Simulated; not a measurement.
# 1T-MnS2 monolayer in a perpendicular field

Aim: how the 1T-MnS2 monolayer screens a field along its normal, and what the field does to its bands. A positive field points along +c.

Method: plane-wave DFT, PBE-D3(BJ), built-in PAW.

Report form: the programs' logs are mostly left out.

## 1. Set-up

The cell holds 3 atoms: 2 S and 1 Mn. Its edges and angles: a = 3.326 Å, b = 3.326 Å, c = 36.208 Å, α = 90.0°, β = 90.0°, γ = 120.0°. Vacuum lies along c.

## 2. Relaxing the slab

The starting cell is a guess, so the in-plane lattice and the atoms are relaxed first, with the slab cut off from its images along the normal.

Contents of input.yaml:

```yaml
crystal:
  lattice:
    - [3.325853, 0.0, 0.0]
    - [-1.6629265, 2.8802731873, 0.0]
    - [0.0, 0.0, 36.2076361785]
  atoms:
    - { symbol: S, position: [0.6666666667, 0.3333333333, 0.4639905217] }
    - { symbol: Mn, position: [0.0, 0.0, 0.5], spin: 4.0 }
    - { symbol: S, position: [0.3333333333, 0.6666666667, 0.5360094783] }
  periodic: [true, true, false]
magnetization:
  spin_polarized: true
kpoints:
  mp_grid: { grid: [12, 12, 1] }
hamiltonian:
  xc: pbe
  dispersion: d3bj
scf:
  occupations: { method: fermi_dirac, width: 0.05 }
  convergence: { dr2_threshold: 1.0e-09 }
relax:
  f_tol: 0.004
  max_steps: 90
  cell: {}
output:
  write_potential: true
  write_density: true
  volumetric_format: npy
```

The run is started by

```console
$ dft run input.yaml --threads 2 --pin off --max-ram 3072MiB --backend cpu --events-out ev --progress --plain --runs-dir out
```

Elapsed: 3.2 min, on 2 threads of Intel Xeon at 2.50GHz (Skylake/Cascade Lake), shared host; peak memory 0.73 GiB; 4.6 min of CPU time.

Relaxation path:

| step | energy less that of the first step (eV) | largest force component (eV/Å) | volume (Å³) |
| --- | --- | --- | --- |
| 1 | 0.0000 | 0.1919 | 346.85 |
| 2 | -0.0070 | 0.0028 | 342.77 |
| 3 | -0.0082 | 0.0385 | 340.11 |
| 4 | -0.0085 | 0.0257 | 338.55 |
| 5 | -0.0086 | 0.0009 | 338.15 |
| 6* | -0.0085 | 0.0010 | 338.15 |

Relaxation steps marked * repeat the geometry before them on a plane-wave basis chosen anew for their cell, so energy and pressure can jump there.

Forces are held to the 12 operations that the run works with; a distortion that breaks them can't arise in this run.

| cell as run | before | after | change |
| --- | --- | --- | --- |
| a (Å) | 3.326 | 3.284 | -1.3 % |
| b (Å) | 3.326 | 3.284 | -1.3 % |

The atoms that moved most (Å, along periodic axes as changes of fractional coordinates times the final cell, across vacuum about the mean position):

| atom | dx | dy | dz | length |
| --- | --- | --- | --- | --- |
| S1 | 0.000 | 0.000 | -0.037 | 0.037 |
| S3 | 0.000 | 0.000 | 0.037 | 0.037 |

The relaxed structure:

```xyz
3
Lattice="3.2839 0.0000 0.0000 -1.6420 2.8440 0.0000 0.0000 0.0000 36.2076" Properties=species:S:1:pos:R:3
S     1.6420    0.9480   16.7634
Mn    0.0000    0.0000   18.1038
S     0.0000    1.8960   19.4442
```

This step gave:

```yaml
energy_at_zero_smearing: -5705.3098 eV
total_moment: 2.877 μB
site_moments: -0.009663, 2.657, -0.009663 μB
```

Site moment by atom:

| atom | site moment (μB) |
| --- | --- |
| S1 | -0.01 |
| Mn2 | 2.66 |
| S3 | -0.01 |

The lattice constant a goes from 3.326 to 3.284 Å.

## 3. Single point, field 0

A sawtooth potential applies the field, turning back in the middle of the vacuum. With the dipole correction the typed value is the field outside the slab. The induced dipole is small, so the SCF threshold is tight.

The cell differs from the one that the last finished run ended in (c 36.208 → 20.681 Å).

Contents of input.yaml:

```yaml
crystal:
  lattice:
    - [3.2839158362, 0.0, 0.0]
    - [-1.6419579181, 2.843954538, 0.0]
    - [0.0, 0.0, 20.6807858737]
  atoms:
    - { symbol: S, position: [0.6666666667, 0.3333333333, 0.435186557], spin: -0.01 }
    - { symbol: Mn, position: [0.0, 0.0, 0.5], spin: 2.66 }
    - { symbol: S, position: [0.3333333333, 0.6666666667, 0.564813443], spin: -0.01 }
magnetization:
  spin_polarized: true
kpoints:
  mp_grid: { grid: [18, 18, 1] }
  band_path:
    path: [[0, 0, 0], [0.5, 0, 0], [0.33333333, 0.33333333, 0], [0, 0, 0]]
    npoints: 16
hamiltonian:
  xc: pbe
  dispersion: d3bj
scf:
  occupations: { method: fermi_dirac, width: 0.02585 }
  convergence: { dr2_threshold: 1.0e-10 }
efield:
  axis: 3
  dipole_correction: true
  ramp_position: 0.97
  ramp_width: 0.06
  amplitude: 0
output:
  dos: { projected: true, e_range: [-6, 5] }
  write_potential: true
  write_density: true
  volumetric_format: npy
  elf: true
```

Wall time 67 s (2 threads); peak memory 0.64 GiB.

This step gave:

```
energy at zero smearing   : -5705.3093 eV
site moments              : -0.01133, 2.661, -0.01133 μB
work function, upper face : 5.671 eV
dipole along the normal   : 8.54e-8 e·Å
```

Running mean over a fixed 2.7 Å (it still follows the layers) of the planar mean; the ramp of the sawtooth is left out. Table of electron's electrostatic potential energy less the Fermi level by z:

z (Å), electron's electrostatic potential energy less the Fermi level (eV) and a bar from the least value:
```
      3.0       5.67 ##############################
      3.5       5.67 ##############################
      4.0       5.67 ##############################
      4.5       5.67 ##############################
      5.0       5.67 ##############################
      5.5       5.66 ##############################
      6.0       5.64 ##############################
      6.5       5.51 ##############################
      7.0       4.89 ############################
      7.5       3.03 ########################
      8.0       0.64 ###################
      8.5      -1.73 ##############
      9.0      -4.54 ########
      9.5      -7.07 ###
     10.0      -8.15 
     10.5      -8.27 
     11.0      -7.63 #
     11.5      -5.58 ######
     12.0      -2.69 ############
     12.5      -0.22 #################
     13.0       2.18 ######################
     13.5       4.36 ###########################
     14.0       5.38 #############################
     14.5       5.61 ##############################
     15.0       5.66 ##############################
     15.5       5.67 ##############################
     16.0       5.67 ##############################
     16.5       5.67 ##############################
     17.0       5.67 ##############################
     17.5       5.67 ##############################
```

The density of states has structure finer than the step of the table below, so its rows give means over 0.25 eV, whole bins alone (the curve runs from -6 to 1.99 eV). Peaks (eV: height): total -4.700: 11.0, -4.040: 11.8, -3.020: 7.91, -2.220: 6.33, 1.110: 9.36, 1.250: 7.90, 1.420: 13.1; up -4.870: 3.46, -4.040: 11.4, -3.900: 5.06, -2.220: 5.08, -2.060: 3.51, -1.070: 3.03, 1.640: 3.67; down -4.700: 9.36, -3.020: 6.54, -0.980: 3.70, 0.400: 2.90, 1.110: 8.07, 1.250: 6.94, 1.420: 12.1.

The density of states by energy, zero at the Fermi level; means over each step; values in states/eV a cell:

| energy (eV) | total | up | down |
| --- | --- | --- | --- |
| -5.75 | 1.00 | 0.574 | 0.429 |
| -5.50 | 1.41 | 0.926 | 0.483 |
| -5.25 | 1.88 | 1.30 | 0.578 |
| -5.00 | 2.87 | 2.08 | 0.784 |
| -4.75 | 4.39 | 1.91 | 2.47 |
| -4.50 | 2.04 | 0.527 | 1.52 |
| -4.25 | 3.03 | 1.72 | 1.30 |
| -4.00 | 4.13 | 3.69 | 0.438 |
| -3.75 | 2.10 | 1.70 | 0.400 |
| -3.50 | 2.59 | 1.22 | 1.38 |
| -3.25 | 3.37 | 1.22 | 2.15 |
| -3.00 | 5.10 | 1.60 | 3.49 |
| -2.75 | 2.41 | 1.40 | 1.02 |
| -2.50 | 1.96 | 1.000 | 0.962 |
| -2.25 | 4.07 | 2.81 | 1.26 |
| -2.00 | 3.48 | 2.23 | 1.25 |
| -1.75 | 3.01 | 1.76 | 1.26 |
| -1.50 | 2.46 | 1.56 | 0.895 |
| -1.25 | 3.08 | 2.24 | 0.839 |
| -1.00 | 2.81 | 1.71 | 1.10 |
| -0.75 | 1.10 | 0.935 | 0.169 |
| -0.50 | 0.753 | 0.628 | 0.124 |
| -0.25 | 0.509 | 0.433 | 0.0758 |
| 0.00 | 1.07 | 0.413 | 0.653 |
| 0.25 | 1.35 | 0 | 1.35 |
| 0.50 | 1.44 | 0 | 1.44 |
| 0.75 | 1.43 | 0.607 | 0.819 |
| 1.00 | 4.66 | 1.62 | 3.04 |
| 1.25 | 4.86 | 1.04 | 3.82 |
| 1.50 | 3.61 | 1.84 | 1.77 |
| 1.75 | 2.25 | 2.25 | 0 |

Projected DOS per atom over height of the atomic layer and energy from the Fermi level. Layers: S Mn S from below.

Values in states/eV, 22 rows by 3 columns, each cell a mean:
```
0.59 0.74 0.59
0.66 2.28 0.66
0.69 3.30 0.69
0.24 0.95 0.24
0.11 1.24 0.11
0.21 0.52 0.21
0.23 0.13 0.23
0.37 0.33 0.37
1.09 0.73 1.09
0.86 0.95 0.86
0.90 1.12 0.90
0.96 2.07 0.96
0.65 0.81 0.65
0.93 2.02 0.93
1.00 1.32 1.00
0.65 0.87 0.65
0.84 1.94 0.84
0.75 0.77 0.75
1.42 0.84 1.42
0.86 0.79 0.86
0.49 0.44 0.49
0.28 0.25 0.28
```
Columns: height of the atomic layer (Å) from 9 to 11.7; rows upwards: energy from the Fermi level (eV) from -5.96 to 1.96.

Projected DOS per atom, spin up over height of the atomic layer and energy from the Fermi level. Layers: S Mn S from below.

Ten even steps from '_' (0.00 states/eV) to '@' (1.88 states/eV), each cell a mean:
```
::::::
::--::
::::::
__..__
______
______
..__..
......
------
::==::
::==::
::@@::
..::..
..++..
..--..
..--..
--@@--
..::..
::::::
------
......
______
```
Columns: height of the atomic layer (Å) from 9 to 11.7; rows upwards: energy from the Fermi level (eV) from -5.96 to 1.96.

Projected DOS per atom, spin down over height of the atomic layer and energy from the Fermi level. Layers: S Mn S from below.

Ten even steps from '0' (0.03 states/eV) to '9' (2.76 states/eV), each cell a mean:
```
000
050
090
020
040
010
000
000
101
101
101
101
101
232
222
000
000
101
303
000
000
000
```
Columns: height of the atomic layer (Å) from 9 to 11.7; rows upwards: energy from the Fermi level (eV) from -5.96 to 1.96.

Deep bands are left out, so band numbers here count from the lowest band kept and differ from the log's. The electronic bands at the labelled points (eV, zero at the Fermi level; # counts the bands kept):

| point | up #7 | up #8 | up #9 | up #10 | down #5 | down #6 | down #7 | down #8 |
| --- | --- | --- | --- | --- | --- | --- | --- | --- |
| Γ | -1.49 | 0.11 | 0.11 | 2.20 | 0.08 | 0.08 | 0.12 | 0.12 |
| halfway | -1.24 | -1.02 | -0.45 | 0.89 | -1.37 | -1.12 | 0.15 | 1.18 |
| M | -2.17 | -1.80 | -1.73 | 1.71 | -2.19 | -1.72 | -0.12 | 0.99 |
| halfway | -2.12 | -1.68 | -1.37 | 1.09 | -2.58 | -2.29 | 0.51 | 1.07 |
| K | -2.29 | -1.41 | -1.41 | 1.06 | -2.59 | -2.59 | 0.78 | 1.25 |
| halfway | -1.47 | -1.14 | -0.65 | 1.03 | -2.27 | -1.16 | 0.53 | 1.09 |
| Γ | -1.49 | 0.11 | 0.11 | 2.20 | 0.08 | 0.08 | 0.12 | 0.12 |

Spin density in the ca plane at fractional y = 0.000, with atoms of Mn within 0.2 Å of it.

Ten even steps from '0' (0.0 e/Å³) to '9' (4.8 e/Å³), each cell a mean:
```
00000000000000000000000363000000000000000000
00000000000000000000000010000000000000000000
00000000000000000000000000000000000000000000
00000000000000000000000000000000000000000000
00000000000000000000000000000000000000000000
00000000000000000000000000000000000000000000
00000000000000000000000000000000000000000000
00000000000000000000000131000000000000000000
00000000000000000000001595100000000000000000
```
Columns run along c (16.0 Å, from fractional 0.08 to 0.85 of the cell), rows up along a (3.3 Å). Atoms in or near the plane, at fractional coordinates: Mn at (0.50, 0.00).

Valence density in the ca plane at fractional y = 0.000, with atoms of Mn within 0.2 Å of it. It is the smooth field of the valence electrons, not physical close to the nuclei.

Ten steps, logarithmic in the rise over the least value, from '0' (0 e/Å³) to '9' (23 e/Å³), each cell a mean:
```
00000000000000000000014897410000000000000000
00000000000000000000112454211000000000000000
00000000000000000001122222221100000000000000
00000000000000000011222111222110000000000000
00000000000000000011222111222110000000000000
00000000000000000011222111222100000000000000
00000000000000000001112333211100000000000000
00000000000000000000113676311000000000000000
00000000000000000000015898410000000000000000
```
Columns run along c (16.0 Å, from fractional 0.08 to 0.85 of the cell), rows up along a (3.3 Å). Atoms in or near the plane, at fractional coordinates: Mn at (0.50, 0.00).

ELF in the ca plane at fractional y = 0.000, with atoms of Mn within 0.2 Å of it. It is the smooth field of the valence electrons, not physical close to the nuclei.

Ten even steps from '0' (0.00) to '9' (0.87), each cell a mean:
```
00000000000000000001113797311100000000000000
00000000000000000123432353234320000000000000
00000000000000001356774212477653100000000000
00000000000000013678886323788875310000000000
00000000000000013688887324788886310000000000
00000000000000002467886213688764200000000000
00000000000000000235652222356531000000000000
00000000000000000011222675222100000000000000
00000000000000000000114898411000000000000000
```
Columns run along c (16.0 Å, from fractional 0.08 to 0.85 of the cell), rows up along a (3.3 Å). Atoms in or near the plane, at fractional coordinates: Mn at (0.50, 0.00).

The work function of the upper face is 5.67 eV.

## 4. Single point, field 0.1 V/Å

Edit input.yaml of step 3 so:

```diff
@@ -25,7 +25,6 @@
   dipole_correction: true
-  ramp_position: 0.97
-  ramp_width: 0.06
-  amplitude: 0
+  ramp_position: 0.9396
+  ramp_width: 0.1209
+  amplitude: 0.1
 output:
-  dos: { projected: true, e_range: [-6, 5] }
   write_potential: true
@@ -33,2 +32 @@
   volumetric_format: npy
-  elf: true
```

Run time: 58 s. Hardware: 2 threads; peak memory 0.64 GiB; 1.7 min of CPU time.

The dipole is 0.0245 e·Å.

## 5. Single point, field -0.1 V/Å

Edit input.yaml of step 4 so:

```diff
@@ -27,3 +27,3 @@
   ramp_width: 0.1209
-  amplitude: 0.1
+  amplitude: -0.1
 output:
```

Wall time 57 s (2 threads); peak memory 0.64 GiB.

The dipole is -0.0245 e·Å.

## 6. Response, atoms held

This step: plane-wave DFT, PBE-D3(BJ), built-in PAW; response to a field along the normal, atoms held.

The dipoles give the slope, and the difference of two potentials shows where the field is screened.

Numbers from this step:

- equivalent conductor thickness p/(ε₀AE): 4.748 Å
- distance between the outer atoms: 2.681 Å

Dipole of the cell against applied field:

| applied field (V/Å) | dipole of the cell (e·Å) |
| --- | --- |
| -0.1000 | -0.0245 |
| 0.0000 | 8.5e-8 |
| 0.1000 | 0.0245 |

The total moment stays at 2.88 μB for applied field from -0.1 to 0.1 V/Å.

Local field over the applied field, running mean. From the potentials at -0.1 and 0.1 V/Å; running mean over 2.5 Å. Table of local field over applied field by z:

| z (Å) | local field over applied field |
| --- | --- |
| 4.02 | 1.000 |
| 4.45 | 0.999 |
| 4.88 | 0.998 |
| 5.31 | 0.994 |
| 5.74 | 0.984 |
| 6.18 | 0.960 |
| 6.61 | 0.908 |
| 7.04 | 0.813 |
| 7.47 | 0.678 |
| 7.90 | 0.526 |
| 8.33 | 0.368 |
| 8.76 | 0.225 |
| 9.19 | 0.119 |
| 9.62 | 0.0557 |
| 10.05 | 0.0257 |
| 10.63 | 0.0257 |
| 11.06 | 0.0557 |
| 11.49 | 0.119 |
| 11.92 | 0.225 |
| 12.35 | 0.368 |
| 12.78 | 0.526 |
| 13.21 | 0.678 |
| 13.64 | 0.813 |
| 14.07 | 0.908 |
| 14.51 | 0.960 |
| 14.94 | 0.984 |
| 15.37 | 0.994 |
| 15.80 | 0.998 |
| 16.23 | 0.999 |
| 16.66 | 1.000 |

Electrons, planar mean, per unit field. Table of induced electron density by z:

| z (Å) | induced electron density (e/Å³ per V/Å) |
| --- | --- |
| 4.02 | 1.3e-6 |
| 4.45 | 3.6e-6 |
| 4.88 | 1.0e-5 |
| 5.31 | 2.7e-5 |
| 5.74 | 7.3e-5 |
| 6.18 | 1.9e-4 |
| 6.61 | 4.5e-4 |
| 7.04 | 0.00105 |
| 7.47 | 0.00218 |
| 7.90 | 0.00352 |
| 8.33 | 0.00313 |
| 8.76 | 0.00116 |
| 9.19 | 0.00102 |
| 9.62 | -4.4e-5 |
| 10.05 | -4.6e-4 |
| 10.63 | 4.6e-4 |
| 11.06 | 4.4e-5 |
| 11.49 | -0.00102 |
| 11.92 | -0.00116 |
| 12.35 | -0.00313 |
| 12.78 | -0.00352 |
| 13.21 | -0.00218 |
| 13.64 | -0.00105 |
| 14.07 | -4.5e-4 |
| 14.51 | -1.9e-4 |
| 14.94 | -7.3e-5 |
| 15.37 | -2.7e-5 |
| 15.80 | -1.0e-5 |
| 16.23 | -3.6e-6 |
| 16.66 | -1.3e-6 |

By hand: between -0.1 and 0.1 V/Å the dipole changes by 0.04902 e·Å, a slope of 0.2451 e·Å²/V. A perfect conductor of thickness t has p = ε₀AEt, so t = 180.95 × 0.2451 / 9.339 = 4.75 Å (e/ε₀ = 180.95 V·Å, A in Å²).

The induced dipole is that of a conductor 4.75 Å thick.

## 7. Summary of results

| Item | Value |
| --- | --- |
| gap without field | none |
| work function, upper face | 5.67 eV |
| equivalent conductor thickness, atoms held | 4.75 Å |

What this shows: The induced dipole equals that of a perfect conductor 4.75 Å thick, while the outer atoms lie 2.68 Å apart. There is no gap over 0.03 eV, with or without the field. For an open d or f shell that can be the fault of a semilocal functional without a Hubbard term. The magnetic order is the one reached from the typed start; other orders were not compared.

[Logs are printed without paths, hosts, clocks, repeated set-up lines and the standing remarks that a program may print on its own settings, such as how far it seeks lower states.]

[Hosts, paths, dates, database ids (printed as entryN), source tags and the programs' standing remarks are cut or masked in the printed files.]

[Maps of the electrostatic potential energy from the program leave out the sawtooth potential of an applied field or a dipole correction, so their vacuum need not be flat; planar profiles and work functions include it.]

[The density of states shown here was stored with 400 of the rows of the run's finer table, so its peaks can read low, often by over a quarter, or be missed, and its means over a window can be off by a tenth or more.]
